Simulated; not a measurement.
# Dielectric response of BN (110) films, part 6 of 6

Wanted: ε of zincblende BN (110) by finite fields on slabs, and the band edges against the vacuum where run.

Plane-wave DFT, PBEsol, built-in PAW (the session's first sound run).

So far, gap on the k-mesh (eV): step 2 (relaxation, 10 atoms, units 5) 2.12; step 31 (single point, 24 atoms, units 12, field -0.05 V/Å) 2.34; step 33 (relaxing in the field, 24 atoms, units 12, field 0.05 V/Å) 2.38; step 34 (field on, atoms free, 24 atoms, units 12, field -0.05 V/Å) 2.38; step 36 (relaxing the film, 32 atoms, units 16) 2.46.

## Step 37: The series together

Times are for 4 threads of Arm Neoverse V1, shared host. The series side by side:

```csv
no.,units,gap by band count (eV),"ionisation energy, upper face (eV)","electron affinity, upper face (eV)",time,memory (GiB)
1,5,2.120,6.555,4.434,36 s,0.50
2,6,2.364,6.616,4.252,41 s,0.58
3,8,2.396,6.674,4.278,67 s,0.74
4,9,2.399,6.708,4.309,85 s,0.80
5,12,2.441,6.723,4.283,2.3 min,1.00
6,16,2.456,6.739,4.283,4.1 min,1.3
```

The valence density, planar mean (5) oscillates, so the rows of the table below give means over windows of 1.23 Å about each position, cut where the curve ends. Its maxima inside the range that stand out by 2 % of the span (Å: e/Å³): 9.1: 0.764, 10.3: 0.792, 11.6: 0.764, 12.9: 0.792, 14.0: 0.764. Its minima: 9.7: 0.645, 10.8: 0.556, 12.3: 0.556, 13.4: 0.645.

The runs together. Valence density, planar mean against z; means over each step:

```csv
z (Å),5 (e/Å³),6 (e/Å³),8 (e/Å³),9 (e/Å³),12 (e/Å³),16 (e/Å³)
5.54,4.1e-5,4.0e-5,4.0e-5,4.0e-5,3.9e-5,3.8e-5
6.77,0.00206,0.00205,0.00205,0.00201,0.00199,0.00194
8.00,0.122,0.121,0.121,0.118,0.118,0.115
9.22,0.673,0.676,0.673,0.674,0.671,0.669
10.46,0.687,0.683,0.687,0.686,0.686,0.688
11.69,0.668,0.680,0.679,0.678,0.679,0.678
12.92,0.707,0.674,0.682,0.683,0.683,0.683
14.14,0.604,0.703,0.684,0.682,0.682,0.682
15.38,0.0539,0.620,0.676,0.683,0.683,0.683
16.61,9.0e-4,0.0635,0.696,0.678,0.683,0.682
17.83,1.8e-5,0.00102,0.646,0.691,0.682,0.682
19.06,0,2.1e-5,0.0849,0.658,0.682,0.682
20.29,0,0,0.00139,0.0985,0.680,0.681
21.52,0,0,2.8e-5,0.00166,0.679,0.680
22.75,0,0,9.7e-7,4.6e-5,0.701,0.653
```

## Step 38: The relaxed film, single point, 32 atoms, units 16

The next thickness, treated alike, so that differences show the interior and the faces cancel.

The input, input.yaml:

```yaml
crystal:
  lattice:
    - [2.55619101, 0.0, 0.0]
    - [0.0, 3.615, 0.0]
    - [0.0, 0.0, 37.1714326049]
  atoms:
    - { symbol: B, position: [0.5, 0.5491627812, 0.2488357045] }
    - { symbol: "N", position: [0.0, 0.7327873468, 0.2430845268] }
    - { symbol: B, position: [0.0, 0.0001374451, 0.2757509725] }
    - { symbol: "N", position: [0.5, 0.242708838, 0.2763819057] }
    - { symbol: B, position: [0.5, 0.4997053663, 0.3118008809] }
    - { symbol: "N", position: [0.0, 0.7487663689, 0.3115320092] }
    - { symbol: B, position: [0.0, -0.0026283392, 0.345682635] }
    - { symbol: "N", position: [0.5, 0.2473421089, 0.3457012111] }
    - { symbol: B, position: [0.5, 0.4979684568, 0.3800488617] }
    - { symbol: "N", position: [0.0, 0.7477640537, 0.3800575325] }
    - { symbol: B, position: [0.0, -0.0022806933, 0.4143121205] }
    - { symbol: "N", position: [0.5, 0.2476517758, 0.4142993144] }
    - { symbol: B, position: [0.5, 0.4977832749, 0.4485853903] }
    - { symbol: "N", position: [0.0, 0.7476939398, 0.4485929811] }
    - { symbol: B, position: [0.0, -0.0022431673, 0.4828643042] }
    - { symbol: "N", position: [0.5, 0.247680484, 0.4828587681] }
    - { symbol: B, position: [0.5, 0.4977568309, 0.5171356971] }
    - { symbol: "N", position: [0.0, 0.7476804822, 0.5171412336] }
    - { symbol: B, position: [0.0, -0.0022167302, 0.5514146108] }
    - { symbol: "N", position: [0.5, 0.2476939349, 0.5514070202] }
    - { symbol: B, position: [0.5, 0.4977193006, 0.58568788] }
    - { symbol: "N", position: [0.0, 0.7476517698, 0.5857006861] }
    - { symbol: B, position: [0.0, -0.0020315497, 0.619951138] }
    - { symbol: "N", position: [0.5, 0.2477640469, 0.6199424673] }
    - { symbol: B, position: [0.5, 0.4973716541, 0.6543173644] }
    - { symbol: "N", position: [0.0, 0.7473421025, 0.6542987882] }
    - { symbol: B, position: [0.0, -0.000294639, 0.6881991184] }
    - { symbol: "N", position: [0.5, 0.2487663632, 0.6884679899] }
    - { symbol: B, position: [0.5, 0.500137441, 0.7242490267] }
    - { symbol: "N", position: [0.0, 0.7427088337, 0.7236180935] }
    - { symbol: B, position: [0.0, 0.0491627765, 0.7511642947] }
    - { symbol: "N", position: [0.5, 0.2327873422, 0.7569154723] }
kpoints:
  mp_grid: { grid: [10, 8, 1] }
hamiltonian:
  xc: pbesol
scf:
  occupations: { method: fixed }
  convergence: { dr2_threshold: 1.0e-09 }
efield:
  axis: 3
  dipole_correction: true
  ramp_position: 0.97
  ramp_width: 0.06
output:
  eigenvalues: true
  dos: { projected: true, e_range: [-7, 7] }
  write_potential: true
  write_density: true
  volumetric_format: npy
checkpoint:
  write: end16.run
  compress: false
  write_wavefunctions: false
```

Started as:

```
> dft run input.yaml --threads 4 --pin off --max-ram 16384MiB --backend cpu --events-out ev --progress --plain --runs-dir out
```

Numbers of over 12 decimals in the logs are rounded to 6 here.

Output:

```text
[...]
Crystal: 32 atoms, lattice volume = 343.487 Å³
Basis set: ecut = 420 eV, 6753 PW (Γ)
Bands: 96, of which v1, the nominal top of the filled ones, is band 64 counted from 1 (63 counted from 0)
Symmetry: 2 space group operations
k-points: 30 of 80 (time reversal used)
[...]
k-point 0: bands = [... 60 lower, 2.7846, 2.8659, 3.2016, 3.2135, 7.3855, 7.8077, 8.3157, 8.7161, ... 28 higher]
  k-point 1: bands = [... 60 lower, 2.5054, 2.5491, 3.1423, 3.1773, 7.5587, 7.9180, 8.3491, 8.7294, ... 28 higher]
  k-point 2: bands = [... 60 lower, 2.0298, 2.1326, 3.0398, 3.0445, 7.9444, 8.0649, 8.4552, 8.9639, ... 28 higher]
  k-point 29: bands = [... 60 lower, 0.8721, 0.8722, 3.1374, 3.1374, 7.3098, 7.3098, 11.9494, 11.9494, ... 28 higher]
[key lines of the parts left out:]
SCF converged after 9 iterations
Free energy (F): -8537.757027 eV
Fermi energy:    3.213546 eV
Dipole field:    D = -0.000001 V/Å  (p = -0.000002 e·Å, saw-weighted, corrected)
Work function:   Φ+ = 6.7394 eV   Φ− = 6.7393 eV
```

Wall time 68 s (4 threads of Arm Neoverse V1, shared host); peak memory 1.6 GiB.

Running mean over 1.278 Å of the planar mean; the ramp of the sawtooth is left out. Table of electron's electrostatic potential energy less the highest filled level by z:

z (Å), electron's electrostatic potential energy less the highest filled level (eV) and a bar from the least value:
```
        4        6.7 ##############################
        5        6.7 ##############################
        6        6.7 ##############################
        7        6.7 ##############################
        8        4.7 ##########################
        9       -7.1 ######
       10      -10.8 
       11       -8.8 ###
       12       -9.4 ##
       13       -9.4 ##
       14       -9.4 ##
       15       -9.4 ##
       16       -9.4 ##
       17       -9.4 ##
       18       -9.4 ##
       19       -9.4 ##
       20       -9.4 ##
       21       -9.4 ##
       22       -9.4 ##
       23       -9.4 ##
       24       -9.4 ##
       25       -9.5 ##
       26       -8.9 ###
       27      -10.4 #
       28       -8.4 ####
       29        3.2 ########################
       30        6.6 ##############################
       31        6.7 ##############################
       32        6.7 ##############################
       33        6.7 ##############################
```

The gap is 2.46 eV, with the valence edge 6.74 eV and the conduction edge 4.28 eV under the upper vacuum level.

## Step 39: Atoms held, 32 atoms, units 16, field 0.05 V/Å

input.yaml, as its differences from that of step 38:

```diff
@@ -44,3 +44,3 @@
   occupations: { method: fixed }
-  convergence: { dr2_threshold: 1.0e-09 }
+  convergence: { dr2_threshold: 1.0e-10 }
 efield:
@@ -50,5 +50,4 @@
   ramp_width: 0.06
+  amplitude: 0.05
 output:
-  eigenvalues: true
-  dos: { projected: true, e_range: [-7, 7] }
   write_potential: true
@@ -56,5 +55 @@
   volumetric_format: npy
-checkpoint:
-  write: end16.run
-  compress: false
-  write_wavefunctions: false
```

Output:

```text
[...]
Crystal: 32 atoms, lattice volume = 343.487 Å³
Basis set: ecut = 420 eV, 6753 PW (Γ)
Bands: 96, of which v1, the nominal top of the filled ones, is band 64 counted from 1 (63 counted from 0)
Symmetry: 2 space group operations
k-points: 30 of 80 (time reversal used)
[...]
k-point 0: bands = [... 60 lower, 2.7805, 2.8813, 3.1246, 3.2920, 7.3793, 7.8080, 8.3124, 8.6878, ... 28 higher]
  k-point 1: bands = [... 60 lower, 2.5081, 2.5698, 3.0722, 3.2484, 7.5506, 7.9184, 8.3457, 8.7179, ... 28 higher]
  k-point 2: bands = [... 60 lower, 2.0310, 2.1370, 2.9505, 3.1340, 7.9046, 8.0973, 8.4560, 8.9610, ... 28 higher]
  k-point 29: bands = [... 60 lower, 0.8540, 0.9060, 3.0396, 3.2351, 7.2102, 7.4093, 11.8736, 12.0242, ... 28 higher]
[key lines of the parts left out:]
SCF converged after 13 iterations
Free energy (F): -8537.758100 eV
Fermi energy:    3.291951 eV
Dipole field:    D = 0.022608 V/Å  (p = 0.042915 e·Å, saw-weighted, corrected)
```

It took 76 s on 4 threads; peak memory 1.6 GiB; 5 min of CPU time.

The dipole is 0.0429 e·Å, and the gap on the mesh 2.283 eV.

## Step 40: Atoms held, 32 atoms, units 16, field -0.05 V/Å

input.yaml, as its differences from that of step 39:

```diff
@@ -50,3 +50,3 @@
   ramp_width: 0.06
-  amplitude: 0.05
+  amplitude: -0.05
 output:
```

Output:

```text
[...]
Crystal: 32 atoms, lattice volume = 343.487 Å³
Basis set: ecut = 420 eV, 6753 PW (Γ)
Bands: 96, of which v1, the nominal top of the filled ones, is band 64 counted from 1 (63 counted from 0)
Symmetry: 2 space group operations
k-points: 30 of 80 (time reversal used)
[...]
k-point 0: bands = [... 60 lower, 2.7805, 2.8813, 3.1246, 3.2920, 7.3793, 7.8080, 8.3124, 8.6879, ... 28 higher]
  k-point 1: bands = [... 60 lower, 2.5081, 2.5698, 3.0722, 3.2484, 7.5506, 7.9184, 8.3457, 8.7180, ... 28 higher]
  k-point 2: bands = [... 60 lower, 2.0310, 2.1370, 2.9505, 3.1340, 7.9046, 8.0973, 8.4560, 8.9610, ... 28 higher]
  k-point 29: bands = [... 60 lower, 0.8540, 0.9060, 3.0395, 3.2352, 7.2102, 7.4093, 11.8736, 12.0242, ... 28 higher]
[key lines of the parts left out:]
SCF converged after 13 iterations
Free energy (F): -8537.758100 eV
Fermi energy:    3.291953 eV
Dipole field:    D = -0.022608 V/Å  (p = -0.042915 e·Å, saw-weighted, corrected)
```

Elapsed: 76 s, on 4 threads; peak memory 1.6 GiB; 5 min of CPU time.

The dipole is -0.0429 e·Å, and the gap on the mesh 2.283 eV.

## Step 41: Response with the atoms held, 32 atoms, units 16

This step: plane-wave DFT, PBEsol, built-in PAW; response to a field along the normal, atoms held.

Local field over the applied field, running mean. From the potentials at -0.05 and 0.05 V/Å; running mean over 1.278 Å, taken twice. The local field over applied field by z:

z (Å), local field over applied field and a bar from the least value:
```
        5      0.999 ##############################
        6      0.991 ##############################
        7      0.922 ###########################
        8      0.632 #################
        9      0.259 ###
       10      0.173 
       11      0.199 #
       12      0.203 #
       13      0.211 #
       14      0.214 ##
       15      0.215 ##
       16      0.216 ##
       17      0.216 ##
       18      0.216 ##
       19      0.216 ##
       20      0.216 ##
       21      0.216 ##
       22      0.215 ##
       23      0.214 ##
       24      0.212 #
       25      0.204 #
       26      0.200 #
       27      0.178 
       28      0.222 ##
       29      0.561 ##############
       30      0.892 ##########################
       31      0.987 ##############################
       32      0.999 ##############################
```

The induced dipole is that of a conductor 16.81 Å thick.

## Step 42: Electronic ε from the series

This step: plane-wave DFT, PBEsol, built-in PAW; permittivity from the thickness series, atoms held.

Each added layer adds t(1 − 1/ε) to the dipole term, so the slope against thickness gives ε without a choice of where the film ends.

Numbers from this step:

```
slope                : 0.7834
intercept of the fit : 1.844 Å
ε of the interior    : 4.618
```

Table of equivalent conductor thickness by distance between the outer atoms:

```csv
distance between the outer atoms (Å),equivalent conductor thickness (Å)
5.09,5.81
6.36,6.85
8.91,8.82
10.18,9.82
14.00,12.8
19.10,16.8
```

By hand, from the thinnest and the thickest film: slope = (16.807 − 5.810) / (19.100 − 5.093) = 0.785, so ε = 1/(1 − 0.785) = 4.65.

## Step 43: Static ε from the series

This step: plane-wave DFT, PBEsol, built-in PAW; permittivity from the thickness series, atoms relaxed.

The same fit for the relaxed films. The nearer its slope lies to 1, the more ε hangs on small errors.

This step gave:

| Quantity | Value |
| --- | --- |
| slope | 0.8591 |
| intercept of the fit | 2.033 Å |
| ε of the interior | 7.098 |

The equivalent conductor thickness by distance between the outer atoms:

```csv
distance between the outer atoms (Å),equivalent conductor thickness (Å)
5.09,6.41
8.91,9.69
14.00,14.1
```

By hand, from the thinnest and the thickest film: slope = (14.061 − 6.405) / (14.003 − 5.093) = 0.859, so ε = 1/(1 − 0.859) = 7.11. One nm of such a film has the capacitance of 3.9/7.11 = 0.55 nm of SiO₂ (its equivalent oxide thickness).

## Step 44: A changed input: accuracy = "high" and basis.ecutrho_ratio = 12

This step: plane-wave DFT, PBEsol, built-in PAW.

System of this step: BN (110), 5 units. The cell holds 10 atoms: 5 B and 5 N. Cell: a = 2.556 Å, b = 3.615 Å, c = 23.112 Å, α = 90.0°, β = 90.0°, γ = 90.0°. It derives from BN (zincblende BN). Vacuum lies along c.

A run with a changed input: it repeats the earlier run at 0.05 V/Å, 5 units with accuracy to high and basis.ecutrho_ratio to 12.

The input, input.yaml:

```yaml
crystal:
  lattice:
    - [2.55619101, 0.0, 0.0]
    - [0.0, 3.615, 0.0]
    - [0.0, 0.0, 23.112382028]
  atoms:
    - { symbol: B, position: [0.5, 0.5445391518, 0.3991286544] }
    - { symbol: "N", position: [0.0, 0.7279268119, 0.3898237111] }
    - { symbol: B, position: [0.0, -0.0055846889, 0.4427344485] }
    - { symbol: "N", position: [0.5, 0.2376666027, 0.4436837268] }
    - { symbol: B, position: [0.5, 0.495846286, 0.4999999999] }
    - { symbol: "N", position: [0.0, 0.7450579399, 0.4999999992] }
    - { symbol: B, position: [0.0, -0.0055846851, 0.557265552] }
    - { symbol: "N", position: [0.5, 0.2376666071, 0.5563162724] }
    - { symbol: B, position: [0.5, 0.5445391571, 0.600871346] }
    - { symbol: "N", position: [0.0, 0.7279268175, 0.6101762897] }
kpoints:
  mp_grid: { grid: [10, 8, 1] }
hamiltonian:
  xc: pbesol
scf:
  occupations: { method: fixed }
  convergence: { dr2_threshold: 1.0e-10 }
efield:
  axis: 3
  dipole_correction: true
  ramp_position: 0.97
  ramp_width: 0.06
  amplitude: 0.05
output:
  write_potential: true
  write_density: true
  volumetric_format: npy
accuracy: high
basis:
  ecutrho_ratio: 12
```

Output:

```text
[...]
Crystal: 10 atoms, lattice volume = 213.573 Å³
Basis set: ecut = 420 eV, 4189 PW (Γ)
Bands: 30, of which v1, the nominal top of the filled ones, is band 20 counted from 1 (19 counted from 0)
Symmetry: 2 space group operations
k-points: 30 of 80 (time reversal used)
[...]
SCF iter   1: F=—  HF=-2671.698284 eV  |F-HF|=—  |Δ(HF+E_count)|=         —  Δρ=9.51e-2  dr2=1.82e1  ethr=3.10e-3  p=0.018 e·Å  D=1.54e-2 V/Å  ΔV_dip=-0.36 eV  dr2_dipole=1.04e-4  V_vac-E_F(+/−)=11.62/10.92 eV  ⟨swp⟩=5.4  Hψ=4645  notcnv=0  defer=240
[...]
SCF iter  12: F=-2665.533078 eV  HF=-2665.533078 eV  |F-HF|=1.08e-10  |Δ(HF+E_count)|=   1.03e-9  Δρ=3.19e-7  dr2=9.34e-11  ethr=1.00e-12  p=0.015 e·Å  D=1.26e-2 V/Å  ΔV_dip=-0.29 eV  dr2_dipole=1.44e-14  V_vac-E_F(+/−)=6.92/6.16 eV  ⟨swp⟩=19.6  Hψ=7070  notcnv=0
SCF 1 converged in 12 iterations: F = -2665.533078 eV  dr2 = 9.34e-11
[...]
SCF converged after 12 iterations
[...]
Free energy (F): -2665.533078 eV
[...]
Internal energy: -2665.533078 eV  (E = F + TS)
E sigma→0 (E₀):  -2665.533078 eV
Fermi energy:    -1.600859 eV
Dipole field:    D = 0.012569 V/Å  (p = 0.014835 e·Å, saw-weighted, corrected)
Work function:   not extracted (applied field tilts the vacuum); planar V_es + V_field profile in the machine report
[...]
--- Band table (eV; the first three rows and the last of 30) ---
  k-point 0: bands = [... 16 lower, -3.2878, -2.4742, -2.2230, -1.7397, 2.6749, 3.7829, 3.9522, 4.6719, ... 6 higher]
  k-point 1: bands = [... 16 lower, -3.4102, -2.7211, -2.0064, -1.9672, 2.7347, 3.7889, 3.9480, 4.8186, ... 6 higher]
  k-point 2: bands = [... 16 lower, -3.7460, -3.3445, -2.4218, -1.7313, 2.7902, 3.5602, 4.3453, 5.2878, ... 6 higher]
  k-point 29: bands = [... 16 lower, -4.9696, -4.5607, -2.1964, -1.6009, 1.9464, 2.5839, 6.7569, 8.0769, ... 6 higher]
```

It took 9.4 s on 4 threads; peak memory 0.81 GiB; 36 s of CPU time.

This step gave:

- gap on the k-mesh: 2.118 eV
- dipole along the normal: 0.01483 e·Å

```csv
quantity,this run,earlier run,difference
dipole along the normal (e·Å),0.01483,0.01483,-1.1e-7
gap on the k-mesh (eV),2.118,2.118,4.6e-6
```

Nothing in the table moves by 0.01 in its unit (for the dipole 0.5 % and 5e-5 e·Å).

## Step 45: A changed input

This step: plane-wave DFT, PBEsol, built-in PAW, but for the change named below.

Another changed input: it repeats the earlier run at 0.05 V/Å, 5 units with magnetization to spin_polarized: true, accuracy to high and scf.eigensolver.kind to davidson.

input.yaml, as its differences from that of step 44:

```diff
@@ -23,2 +23,3 @@
   convergence: { dr2_threshold: 1.0e-10 }
+  eigensolver: { kind: davidson }
 efield:
@@ -33,4 +34,4 @@
   volumetric_format: npy
+magnetization:
+  spin_polarized: true
 accuracy: high
-basis:
-  ecutrho_ratio: 12
```

Output:

```text
[...]
davidson cushion auto → on  (no smearing: the cushion is to keep the highest requested band from converging to the state above it; pin scf.eigensolver.cushion to override)
Crystal: 10 atoms, lattice volume = 213.573 Å³
Basis set: ecut = 420 eV, 4189 PW (Γ)
Bands: 30, of which v1, the nominal top of the filled ones, is band 20 counted from 1 (19 counted from 0)
Symmetry: 2 space group operations
k-points: 30 of 80 (time reversal used)
[...]
SCF iter   1: F=—  HF=-2671.693995 eV  |F-HF|=—  |Δ(HF+E_count)|=         —  Δρ=4.76e-2 (↑4.76e-2 ↓4.76e-2)  dr2=1.82e1  dr2_m=0.00e0  M=0.000 μB ∫|m|=0.000 μB  β_m=0.30  ethr=4.54e-2  p=0.018 e·Å  D=1.54e-2 V/Å  ΔV_dip=-0.36 eV  dr2_dipole=9.95e-5  V_vac-E_F(+/−)=11.61/10.92 eV  ⟨swp⟩=2.8  Hψ=5449  notcnv=0
[...]
spin=Collinear: Resta preconditioning applied to the charge; magnetization (m = ρ↑ − ρ↓) channel mixes plain (no charge-response kernel on spin).
SCF iter   2: F=—  HF=-2666.781806 eV  |F-HF|=—  |Δ(HF+E_count)|=    4.91e0  Δρ=2.41e-2 (↑2.41e-2 ↓2.41e-2)  dr2=4.28e0  dr2_m=0.00e0  M=0.000 μB ∫|m|=0.000 μB  β_m=0.30  ethr=4.54e-2  p=0.016 e·Å  D=1.31e-2 V/Å  ΔV_dip=-0.30 eV  dr2_dipole=6.22e-6  V_vac-E_F(+/−)=9.33/8.58 eV  ⟨swp⟩=2.8  Hψ=2019  notcnv=0  defer=12  κ⁻¹=1.0e0(r=1)
[...]
SCF iter  15: F=-2665.533024 eV  HF=-2665.533024 eV  |F-HF|=1.00e-11  |Δ(HF+E_count)|=  1.48e-10  Δρ=6.32e-8 (↑6.32e-8 ↓6.32e-8)  dr2=3.10e-11  dr2_m=0.00e0  M=0.000 μB ∫|m|=0.000 μB  ethr=1.00e-12  p=0.015 e·Å  D=1.26e-2 V/Å  ΔV_dip=-0.29 eV  dr2_dipole=9.62e-15  V_vac-E_F(+/−)=6.92/6.16 eV  ⟨swp⟩=4.2  Hψ=2782  notcnv=0
SCF 1 converged in 15 iterations: F = -2665.533024 eV  dr2 = 3.10e-11
[...]
this state was not tested for a lower state beside it, because the mixer in use, unlike msr1, does not test its closes by its own steps (another_mixer; see scf.mixing.algorithm and scf.lower_state_search)
SCF converged after 15 iterations
Magnetization: 0.0000 μB (20.0000 up, 20.0000 down)
Absolute magnetization: 0.0000 μB (∫|ρ↑−ρ↓|)
[...]
Per-site moments (μB) at R_I (Å): [(0.0, 0.600507), (0.0, 0.600507), (0.0, 0.640010), (0.0, 0.624373), (0.0, 0.645025), (0.0, 0.645025), (0.0, 0.640010), (0.0, 0.624373), (0.0, 0.600507), (0.0, 0.600507)]
Free energy (F): -2665.533024 eV
[...]
Internal energy: -2665.533024 eV  (E = F + TS)
E sigma→0 (E₀):  -2665.533024 eV
Fermi energy:    -1.600773 eV
Dipole field:    D = 0.012568 V/Å  (p = 0.014834 e·Å, saw-weighted, corrected)
Work function:   not extracted (applied field tilts the vacuum); planar V_es + V_field profile in the machine report
[...]
--- Band table (eV; the first three rows and the last of 60) ---
  k-point 0 ↑: bands = [... 16 lower, -3.2877, -2.4741, -2.2229, -1.7396, 2.6749, 3.7842, 3.9531, 4.6725, ... 6 higher]
  k-point 1 ↑: bands = [... 16 lower, -3.4101, -2.7210, -2.0063, -1.9671, 2.7348, 3.7897, 3.9491, 4.8196, ... 6 higher]
  k-point 2 ↑: bands = [... 16 lower, -3.7459, -3.3444, -2.4217, -1.7312, 2.7904, 3.5606, 4.3462, 5.2891, ... 6 higher]
  k-point 29 ↓: bands = [... 16 lower, -4.9695, -4.5606, -2.1963, -1.6008, 1.9465, 2.5840, 6.7570, 8.0770, ... 6 higher]
```

Elapsed: 11 s, on 4 threads; peak memory 0.67 GiB.

```csv
quantity,this run,earlier run,difference
dipole along the normal (e·Å),0.01483,0.01483,-7.0e-7
gap on the k-mesh (eV),2.118,2.118,7.2e-6
```

Nothing in the table moves by 0.01 in its unit (for the dipole 0.5 % and 5e-5 e·Å). The run took 15 SCF cycles against 12.

## Step 46: Results

```json
{
 "electronic ε from the thickness series": "4.62",
 "static ε from the thickness series": "7.10",
 "local electronic ε, middle of 16 units": "4.63"
}
```

The films give an electronic ε of 4.62 and a static ε of 7.10. The slope of the series and the field inside the thickest film give 4.62 and 4.63, in agreement. Ions raise ε from 4.62 to 7.10. The in-plane lattice constants are held at typed bulk values. Semilocal functionals tend to overestimate the electronic ε a little.

[Logs are printed without paths, hosts, clocks, repeated set-up lines and the standing remarks that a program may print on its own settings, such as how far it seeks lower states.]

[Hosts, paths, dates, database ids (printed as entryN), source tags and the programs' standing remarks are cut or masked in the printed files.]

[Maps of the electrostatic potential energy from the program leave out the sawtooth potential of an applied field or a dipole correction, so their vacuum need not be flat; planar profiles and work functions include it.]
